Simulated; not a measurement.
# Si(111) with OH on 75 % of the top atoms and H on the rest: bands and core levels, part 3 of 4

What would XPS and angle-resolved spectra of Si(111) with OH on 75 % of the top atoms and H on the rest look like?

DFT, PBE, plane-wave PAW, scalar-relativistic; PAW set soft_1.

So far, gap on the k-mesh (eV): step 2 (relaxing the atoms) 0.997.

## Step 3: Layer-resolved bands, DOS and potential (continued)

Maxima picked by a test of local sharpness, so broad peaks and shoulders can be missing; peaks within 0.45 eV of a curve's cut are left out. Valence peaks, by row:

```
photon energy (eV)  binding energy (eV)  height (% of the maximum within 13 eV)  main shell  its share (%)
              21.2                 9.31                                   38.77        O 2p          66.44
              21.2                 8.01                                   45.96        O 2p          70.99
              21.2                 6.41                                   24.93        O 2p          46.93
              21.2                 4.11                                     100        O 2p          80.96
              21.2                 2.91                                    37.8        O 2p          61.78
              21.2                 1.71                                   27.77        O 2p          54.46
              40.8                20.56                                   46.36        O 2s          78.69
              40.8                 9.36                                   37.83        O 2p          77.36
              40.8                 8.01                                   44.24        O 2p          83.92
              40.8                 6.41                                   20.84        O 2p          63.89
              40.8                 4.21                                     100        O 2p          92.79
              40.8                 2.96                                   34.12        O 2p          78.28
              40.8                 1.71                                    25.6        O 2p          67.23
              1487                20.56                                   214.9        O 2s          96.21
              1487                11.31                                   30.46       Si 3s          97.39
              1487                10.61                                   62.95       Si 3s          95.73
              1487                 9.46                                     100       Si 3s          93.84
              1487                 7.96                                   61.45       Si 3s          83.63
              1487                 6.51                                   74.94       Si 3s          81.35
              1487                 5.16                                   32.28       Si 3s          60.02
              1487                 4.01                                   42.45       Si 3s          42.35
              1487                 2.91                                   37.38       Si 3p          59.15
              1487                 1.76                                   38.06       Si 3p          68.72
              8048                20.56                                   117.4        O 2s          94.43
              8048                11.31                                   31.63       Si 3s          99.48
              8048                10.61                                   64.15       Si 3s          99.18
              8048                 9.46                                     100       Si 3s           99.1
              8048                 7.96                                   56.77       Si 3s          95.34
              8048                 6.51                                   69.18       Si 3s          94.55
              8048                 5.16                                   24.35       Si 3s          82.73
              8048                 3.91                                   23.43       Si 3s          83.26
              8048                 2.91                                   17.34       Si 3s          75.14
              8048                 1.81                                   15.09       Si 3s          68.03
```

The planar mean, electrostatic potential oscillates, so the rows of the table below give means over windows of 1 Å about each position, cut where the curve ends. Its maxima inside the range that stand out by 2 % of the span (Å: eV): 10.4: 2.00, 13.5: 2.01, 16.6: 1.67. Its minima: 8.9: -10.2, 12.0: -10.2, 15.2: -10.2, 17.2: -0.0588.

From the valence-band maximum. Table of planar mean, electrostatic potential by z; means over each step:

```csv
z (Å),"planar mean, electrostatic potential (eV)"
0,4.50
1,4.54
2,4.55
3,4.55
4,4.55
5,4.55
6,4.35
7,2.56
8,-3.29
9,-8.36
10,-0.896
11,-2.08
12,-8.52
13,-2.14
14,-0.781
15,-8.29
16,-3.53
17,0.596
18,2.78
19,4.38
20,4.43
21,4.43
22,4.43
23,4.43
24,4.46
```

The intensity has structure finer than the step of the table below, so its rows give means over 1 eV, whole bins alone (the curve runs from -22.6 to 1.42 eV). Peaks (eV: height): O K -9.3: 34.7, -8.0: 47.6, -4.3: 99.7; O K, E along x -8.0: 51.4, -6.4: 33.3, -5.1: 66.1, -4.3: 86.3; O K, E along y -4.0: 154; O K, E along z -9.3: 71.6, -8.0: 72.7, -4.4: 85.3; Si K-beta -6.5: 34.8, -1.8: 99.9.

Shapes are the site's partial DOS without matrix elements, which overweights lines from ligand s bands. The intensity by emission energy less the core level's binding energy, zero at the valence-band maximum; means over each step; 7 of 9 lines; values in % of the unpolarised maximum:

```csv
emission energy less the core level's binding energy (eV),O K,"O K, E along x","O K, E along y","O K, E along z",Si K-beta,"Si K-beta, E along x","Si K-beta, E along y"
-22,0.0671,0.111,0.0538,0.0368,0.238,0.126,0.125
-21,1.68,3.47,1.26,0.315,1.54,0.249,0.237
-20,0.953,1.99,0.637,0.234,1.12,0.227,0.222
-19,0.0722,0.105,0.0571,0.0542,0.265,0.180,0.179
-18,0.0596,0.0696,0.0486,0.0605,0.231,0.205,0.204
-17,0.0647,0.0682,0.0522,0.0737,0.252,0.242,0.241
-16,0.0769,0.0768,0.0601,0.0939,0.297,0.294,0.294
-15,0.0969,0.0933,0.0722,0.125,0.367,0.371,0.369
-14,0.130,0.121,0.0900,0.179,0.483,0.493,0.491
-13,0.191,0.169,0.118,0.286,0.708,0.728,0.723
-12,0.414,0.304,0.183,0.755,1.58,1.62,1.61
-11,2.65,1.39,0.616,5.94,6.06,6.44,6.39
-10,13.9,8.36,3.28,30.1,12.8,14.1,13.8
-9,25.0,18.7,6.76,49.4,15.3,17.1,16.5
-8,25.3,27.1,9.96,38.9,14.7,14.2,14.0
-7,10.2,17.0,7.08,6.37,23.9,23.3,24.3
-6,16.5,28.9,13.4,7.32,28.2,27.1,27.3
-5,45.2,54.8,34.2,46.5,28.8,27.9,27.1
-4,85.4,72.2,131,52.8,63.6,58.2,61.8
-3,27.9,24.4,47.9,11.4,82.3,83.0,81.6
-2,17.5,15.6,30.4,6.41,95.1,97.8,95.9
-1,6.85,6.16,12.4,2.03,52.7,60.4,60.6
0,1.31,1.22,2.36,0.347,15.2,19.9,20.4
```

Window up to 4.5 eV. Shell moments, by row:

```
element  shell  occupied states an atom  centre of occupied part (eV)  rms width of occupied part (eV)  centre up to the window's top (eV)  rms width up to the window's top (eV)
      O     2s                    1.649                        -18.77                            4.929                              -16.97                                  7.626
      O     2p                    5.067                        -5.405                            2.783                              -5.087                                  3.172
      H     1s                   0.8593                        -7.277                            5.344                              -4.268                                  6.625
     Si     3s                    1.194                        -8.107                            2.647                              -5.309                                   5.34
     Si     3p                    2.701                        -3.865                            2.805                              -1.404                                  4.096
```

The spectra weight each projected shell by its atomic cross section (Dirac–Hartree–Slater) and angular factor, for linear light with the analyser at 30° from the polarisation. Broadening, on top of any smearing of the DOS itself: a Gaussian of 0.45 eV and a Lorentzian of 0.05 eV plus 0 times the binding energy (full widths), Fermi edge at 20 K. Each atom is damped by exp[−depth/(λ cos θ)], θ = 0° from the normal, λ from the universal curve. Curves are cut 10 eV under the photon energy, above any shell that the free atom's threshold puts out of reach, or at the lower edge of the window: 11.2 eV at 21.2 eV, 22.6 eV at 40.8 eV, 22.6 eV at 1486.7 eV and 22.6 eV at 8047.8 eV. Dipole terms alone, which is rough above 3 keV; no background, satellites or final-state effects.

How the area divides among the shells (%):

```csv
shell,21.2 eV,40.8 eV,1486.7 eV,8047.8 eV
O 2s,0.0,7.5,23.0,16.1
O 2p,68.6,74.1,2.8,0.3
H 1s,17.1,3.6,0.1,0.0
Si 3s,5.2,7.2,58.4,80.3
Si 3p,9.2,7.6,15.7,3.3
```

Regions along c: top from 15.2 to 21.7 Å, middle from 9.8 to 14.9 Å, bottom from 3.0 to 9.5 Å.

The largest force component on a free atom is 0.016 eV/Å, so the atoms are at rest for these settings too.

## Step 4: Z+1 stand-in on atom 8

System of this step: Si23PH8O3. The cell holds 35 atoms: 8 H, 3 O, 1 P and 23 Si. Cell: a = 7.679 Å, b = 7.679 Å, c = 24.634 Å, α = 90.0°, β = 90.0°, γ = 60.0°. It derives from Si. Regions: ad, 7 atoms (3 O and 4 H); L1, 4 atoms (1 P and 3 Si); L2, 4 atoms (4 Si); L3, 4 atoms (4 Si); mid, 4 atoms (4 Si); rest, 12 atoms (8 Si and 4 H). Vacuum lies along c.

An atom with a screened core hole acts much like the next element, so total energies with that element on different sites give core-level shifts.

Input file input.yaml:

```yaml
crystal:
  lattice:
    - [7.6791796437, 0.0, 0.0]
    - [3.8395898218, 6.6503646517, 0.0]
    - [0.0, 0.0, 24.6337769138]
  atoms:
    - { symbol: H, position: [0.0359120845, 0.0489214196, 0.7202822353] }
    - { symbol: H, position: [0.6017238216, 0.0121013554, 0.7170066786] }
    - { symbol: H, position: [0.0282300114, 0.5815972152, 0.7179789632] }
    - { symbol: O, position: [-0.0217114538, -0.0176088873, 0.6994655703] }
    - { symbol: O, position: [0.4986662214, -0.0070687378, 0.6998060234] }
    - { symbol: O, position: [-0.0085894418, 0.4927662939, 0.6995526381] }
    - { symbol: H, position: [0.4983038408, 0.4969641652, 0.6919350048] }
    - { symbol: P, position: [-0.0044857692, -0.0037942974, 0.631146895] }
    - { symbol: Si, position: [0.5002828181, -0.0014672887, 0.6315478775] }
    - { symbol: Si, position: [-0.0007463171, 0.4978929579, 0.6313175179] }
    - { symbol: Si, position: [0.4986722252, 0.498817903, 0.6308962764] }
    - { symbol: Si, position: [0.8326417266, 0.3310761662, 0.5999889308] }
    - { symbol: Si, position: [0.3327187149, 0.3318158692, 0.5991891637] }
    - { symbol: Si, position: [0.8315232049, 0.8298093405, 0.598128697] }
    - { symbol: Si, position: [0.3312672738, 0.8333560822, 0.6005127501] }
    - { symbol: Si, position: [0.8339904847, 0.3328834956, 0.5038160172] }
    - { symbol: Si, position: [0.3333024643, 0.3331805124, 0.5033535872] }
    - { symbol: Si, position: [0.8335454071, 0.8329327869, 0.5025075571] }
    - { symbol: Si, position: [0.3327946817, 0.8343173369, 0.5041330137] }
    - { symbol: Si, position: [0.1667221348, 0.1666917551, 0.4710875655] }
    - { symbol: Si, position: [0.6666414864, 0.1671430306, 0.471002371] }
    - { symbol: Si, position: [0.1676274964, 0.6665647678, 0.4710317668] }
    - { symbol: Si, position: [0.6659953925, 0.6663009769, 0.4711394831] }
    - { symbol: Si, position: [0.166666667, 0.166666667, 0.375247085] }
    - { symbol: Si, position: [0.666666667, 0.166666667, 0.375247085] }
    - { symbol: Si, position: [0.166666667, 0.666666667, 0.375247085] }
    - { symbol: Si, position: [0.666666667, 0.666666667, 0.375247085] }
    - { symbol: Si, position: [0.0, 0.0, 0.343430893] }
    - { symbol: Si, position: [0.5, 0.0, 0.343430893] }
    - { symbol: Si, position: [0.0, 0.5, 0.343430893] }
    - { symbol: Si, position: [0.5, 0.5, 0.343430893] }
    - { symbol: H, position: [0.0, 0.0, 0.284162677] }
    - { symbol: H, position: [0.5, 0.0, 0.284162677] }
    - { symbol: H, position: [0.0, 0.5, 0.284162677] }
    - { symbol: H, position: [0.5, 0.5, 0.284162677] }
kpoints:
  mp_grid: { grid: [3, 3, 1] }
scf:
  occupations: { method: fermi_dirac, width: 0.02 }
  n_extra_bands: 27
hamiltonian:
  xc: pbe
  pseudopotentials: { kind: paw, paw: { folder: soft_1 } }
output:
  forces: true
  write_potential: true
  volumetric_format: []
efield:
  axis: 3
  dipole_correction: true
```

Run with:

```
dft run input.yaml --threads 4 --pin off --max-ram 11264MiB --backend cpu --events-out ev --progress --plain --runs-dir out
```

Numbers of over 12 decimals in the logs are rounded to 6 here.

Output:

```text
[...]
Crystal: 35 atoms, lattice volume = 1258.031 Å³
Basis set: ecut = 420 eV, 24545 PW (Γ), exchange–correlation on 108×108×360 points (8 copies of the dense FFT grid, shifted against one another)
Bands: 89, of which v1, the nominal top of the filled ones, is band 62 counted from 1 (61 counted from 0)
Symmetry: 1 space group operations
[...]
k-points: 5 of 9 (time reversal used)
[...]
SCF iter   1: F=—  HF=-17216.418541 eV  |F-HF|=—  |Δ(HF+E_count)|=         —  Δρ=5.00e-2  dr2=3.07e1  ethr=3.10e-3  p=0.000 e·Å  D=2.28e-9 V/Å  ΔV_dip=-0.00 eV  dr2_dipole=2.33e-1  V_vac-E_F(+/−)=5.52/5.52 eV  ⟨swp⟩=9.8  Hψ=2794  notcnv=0  defer=33
[...]
SCF iter  14: F=-17207.988406 eV  HF=-17207.988406 eV  |F-HF|=8.93e-9  |Δ(HF+E_count)|=   7.69e-8  Δρ=1.57e-6  dr2=8.05e-8  ethr=8.13e-11  p=0.134 e·Å  D=1.92e-2 V/Å  ΔV_dip=-0.47 eV  dr2_dipole=4.13e-9  V_vac-E_F(+/−)=3.21/3.68 eV  ⟨swp⟩=26.2  Hψ=5135  notcnv=0
SCF 1 converged in 14 iterations: F = -17207.988406 eV  dr2 = 8.05e-8
[...]
SCF converged after 14 iterations
Free energy (F): -17207.988406 eV
[...]
Internal energy: -17207.970147 eV  (E = F + TS)
E sigma→0 (E₀):  -17207.979276 eV
Entropy (-TS):   -0.018259 eV (-0.522 meV/atom)
Fermi energy:    0.922105 eV
Dipole field:    D = 0.019279 V/Å  (p = 0.134034 e·Å, saw-weighted, corrected)
Work function:   Φ+ = 3.2104 eV   Φ− = 3.6853 eV
[...]
--- Forces (eV/Å), atoms counted from 1 ---
  atom   1  H      0.29901600     0.18448717    -0.17206609
  atom   2  H     -0.00628620    -0.00452973    -0.02092187
  atom   3  H     -0.01269933    -0.01433504    -0.03899624
  atom   4  O     -0.33460370    -0.21295395    -0.69879603
  atom   5  O     -0.04481012    -0.03841027     0.08588247
  atom   6  O     -0.04713998    -0.00541134     0.09644509
  atom   7  H      0.01488530     0.00997477     0.02061343
  atom   8  P      0.03796103     0.03686022    -0.34674249
  atom   9  Si    -0.00340403     0.14805193    -0.01571728
  atom  10  Si     0.12131787    -0.06253001    -0.01258525
  atom  11  Si    -0.21039913    -0.12205269     0.09587434
  atom  12  Si     0.13038054     0.06567117     0.20060313
  atom  13  Si    -0.01814264    -0.01154772    -0.03135571
  atom  14  Si    -0.09513000    -0.06421886     0.28136233
  atom  15  Si     0.12256915     0.07128286     0.17678700
  atom  16  Si    -0.01831869    -0.21267817    -0.13541168
  atom  17  Si    -0.03096042    -0.01491077    -0.04938353
  atom  18  Si     0.16157297     0.09843863    -0.10248468
  atom  19  Si    -0.19030676     0.09108336    -0.12988658
  atom  20  Si     0.04666231     0.02636639     0.11112945
  atom  21  Si     0.00077157     0.00984642     0.09334197
  atom  22  Si     0.00994959    -0.00931725     0.09404944
  atom  23  Si     0.04042717     0.02073564     0.39252957
  atom  24  Si    -0.03208644    -0.02316726    -0.07395950
  atom  25  Si     0.02891036     0.00913163    -0.09329031
  atom  26  Si     0.03253053     0.02237099    -0.08812033
  atom  27  Si    -0.02916180    -0.01137389    -0.13239238
  atom  28  Si    -0.00096485    -0.00072682     0.86688255
  atom  29  Si     0.00507322     0.04369887     0.90985426
  atom  30  Si     0.04041128    -0.01866008     0.91679510
  atom  31  Si    -0.03463749    -0.01854549     0.87901739
  atom  32  H      0.00344507     0.00164031    -0.77501617
  atom  33  H      0.00338824    -0.01700498    -0.76703930
  atom  34  H     -0.01218222     0.01151291    -0.76635654
  atom  35  H      0.02195554     0.01121406    -0.77062018
  max |Σ_I F_I| component: 2.54e-5 eV/Å
--- Band table (eV; the first three rows and the last of 5) ---
  k-point 0: bands = [... 58 lower, -0.5555, -0.1466, -0.1162, 0.4813, 0.9348, 0.9499, 1.0696, 1.1993, ... 23 higher]
  k-point 1: bands = [... 58 lower, -1.2380, -1.0456, -0.5312, 0.9079, 1.3218, 1.4708, 1.7612, 1.9250, ... 23 higher]
  k-point 2: bands = [... 58 lower, -1.2360, -1.0356, -0.5282, 0.9020, 1.3326, 1.4738, 1.7674, 1.9147, ... 23 higher]
  k-point 4: bands = [... 58 lower, -1.4637, -1.4281, -1.3005, 1.4533, 1.9003, 2.0704, 2.2898, 2.4828, ... 23 higher]
```

The job ended after 45 s (4 threads of Intel Xeon at 2.70GHz, shared host; peak memory 2.5 GiB).

This run has no spin polarisation although its electron count is odd.

Numbers from this step:

```
free energy             : -17207.9884 eV
energy at zero smearing : -17207.9793 eV
smearing term TS        : 0.01826 eV
Fermi energy            : 0.9221 eV
```

## Step 5: Z+1 stand-in on atom 11

System of this step: Si23PH8O3. The cell holds 35 atoms: 8 H, 3 O, 23 Si and 1 P. Cell: a = 7.679 Å, b = 7.679 Å, c = 24.634 Å, α = 90.0°, β = 90.0°, γ = 60.0°. It derives from Si. Regions: ad, 7 atoms (3 O and 4 H); L1, 4 atoms (3 Si and 1 P); L2, 4 atoms (4 Si); L3, 4 atoms (4 Si); mid, 4 atoms (4 Si); rest, 12 atoms (8 Si and 4 H). Vacuum lies along c.

The same swap on atom 11.

Changes to input.yaml since step 4:

```diff
@@ -13,6 +13,6 @@
     - { symbol: H, position: [0.4983038408, 0.4969641652, 0.6919350048] }
-    - { symbol: P, position: [-0.0044857692, -0.0037942974, 0.631146895] }
+    - { symbol: Si, position: [-0.0044857692, -0.0037942974, 0.631146895] }
     - { symbol: Si, position: [0.5002828181, -0.0014672887, 0.6315478775] }
     - { symbol: Si, position: [-0.0007463171, 0.4978929579, 0.6313175179] }
-    - { symbol: Si, position: [0.4986722252, 0.498817903, 0.6308962764] }
+    - { symbol: P, position: [0.4986722252, 0.498817903, 0.6308962764] }
     - { symbol: Si, position: [0.8326417266, 0.3310761662, 0.5999889308] }
```

Output:

```text
[...]
Crystal: 35 atoms, lattice volume = 1258.031 Å³
Basis set: ecut = 420 eV, 24545 PW (Γ), exchange–correlation on 108×108×360 points (8 copies of the dense FFT grid, shifted against one another)
Bands: 89, of which v1, the nominal top of the filled ones, is band 62 counted from 1 (61 counted from 0)
Symmetry: 1 space group operations
[...]
k-point 1: bands = [... 58 lower, -1.2036, -0.9915, -0.4910, 0.9555, 1.3414, 1.6994, 1.8377, 1.8875, ... 23 higher]
  k-point 2: bands = [... 58 lower, -1.1986, -0.9907, -0.4900, 0.9573, 1.3414, 1.6968, 1.8431, 1.8793, ... 23 higher]
  k-point 4: bands = [... 58 lower, -1.4435, -1.3613, -1.3064, 1.8331, 1.9066, 1.9723, 2.2467, 2.3757, ... 23 higher]
[key lines of the parts left out:]
SCF converged after 15 iterations
Free energy (F): -17208.705495 eV
Fermi energy:    0.955423 eV
Dipole field:    D = 0.023458 V/Å  (p = 0.163089 e·Å, saw-weighted, corrected)
Work function:   Φ+ = 3.1155 eV   Φ− = 3.6933 eV
```

Run time: 48 s. Hardware: 4 threads; peak memory 2.5 GiB; 2.8 min of CPU time.

This step gave:

| Quantity | Value |
| --- | --- |
| free energy | -17208.7055 eV |
| energy at zero smearing | -17208.6935 eV |
| smearing term TS | 0.02407 eV |
| Fermi energy | 0.9554 eV |

## Step 6: Z+1 stand-in on atom 12

System of this step: Si23PH8O3. The cell holds 35 atoms: 8 H, 3 O, 23 Si and 1 P. Its edges and angles: a = 7.679 Å, b = 7.679 Å, c = 24.634 Å, α = 90.0°, β = 90.0°, γ = 60.0°. It derives from Si. Regions: ad, 7 atoms (3 O and 4 H); L1, 4 atoms (4 Si); L2, 4 atoms (1 P and 3 Si); L3, 4 atoms (4 Si); mid, 4 atoms (4 Si); rest, 12 atoms (8 Si and 4 H). Vacuum lies along c.

The same swap on atom 12.

Changes to input.yaml since step 5:

```diff
@@ -16,4 +16,4 @@
     - { symbol: Si, position: [-0.0007463171, 0.4978929579, 0.6313175179] }
-    - { symbol: P, position: [0.4986722252, 0.498817903, 0.6308962764] }
-    - { symbol: Si, position: [0.8326417266, 0.3310761662, 0.5999889308] }
+    - { symbol: Si, position: [0.4986722252, 0.498817903, 0.6308962764] }
+    - { symbol: P, position: [0.8326417266, 0.3310761662, 0.5999889308] }
     - { symbol: Si, position: [0.3327187149, 0.3318158692, 0.5991891637] }
```

Output:

```text
[...]
Crystal: 35 atoms, lattice volume = 1258.031 Å³
Basis set: ecut = 420 eV, 24545 PW (Γ), exchange–correlation on 108×108×360 points (8 copies of the dense FFT grid, shifted against one another)
Bands: 89, of which v1, the nominal top of the filled ones, is band 62 counted from 1 (61 counted from 0)
Symmetry: 1 space group operations
[...]
k-point 1: bands = [... 58 lower, -1.2308, -1.0368, -0.5103, 0.9634, 1.4052, 1.6531, 1.7136, 1.8785, ... 23 higher]
  k-point 2: bands = [... 58 lower, -1.2282, -1.0391, -0.5130, 0.9771, 1.4597, 1.6309, 1.7889, 1.8737, ... 23 higher]
  k-point 4: bands = [... 58 lower, -1.4925, -1.4322, -1.2948, 1.7691, 1.9287, 2.1363, 2.2448, 2.3099, ... 23 higher]
[key lines of the parts left out:]
SCF converged after 15 iterations
Free energy (F): -17208.935573 eV
Fermi energy:    0.960637 eV
Dipole field:    D = 0.017664 V/Å  (p = 0.122809 e·Å, saw-weighted, corrected)
Work function:   Φ+ = 3.1969 eV   Φ− = 3.6320 eV
```

Wall time 46 s (4 threads); peak memory 2.5 GiB; 2.8 min of CPU time.

Numbers from this step:

* free energy: -17208.9356 eV
* energy at zero smearing: -17208.9246 eV
* smearing term TS: 0.02189 eV
* Fermi energy: 0.9606 eV

(Part 3 of 4 ends here.)

[Logs are printed without paths, hosts, clocks, repeated set-up lines and the standing remarks that a program may print on its own settings, such as how far it seeks lower states.]

[Hosts, paths, dates, database ids (printed as entryN), source tags and the programs' standing remarks are cut or masked in the printed files.]

[Maps of the electrostatic potential energy from the program leave out the sawtooth potential of an applied field or a dipole correction, so their vacuum need not be flat; work functions include it.]
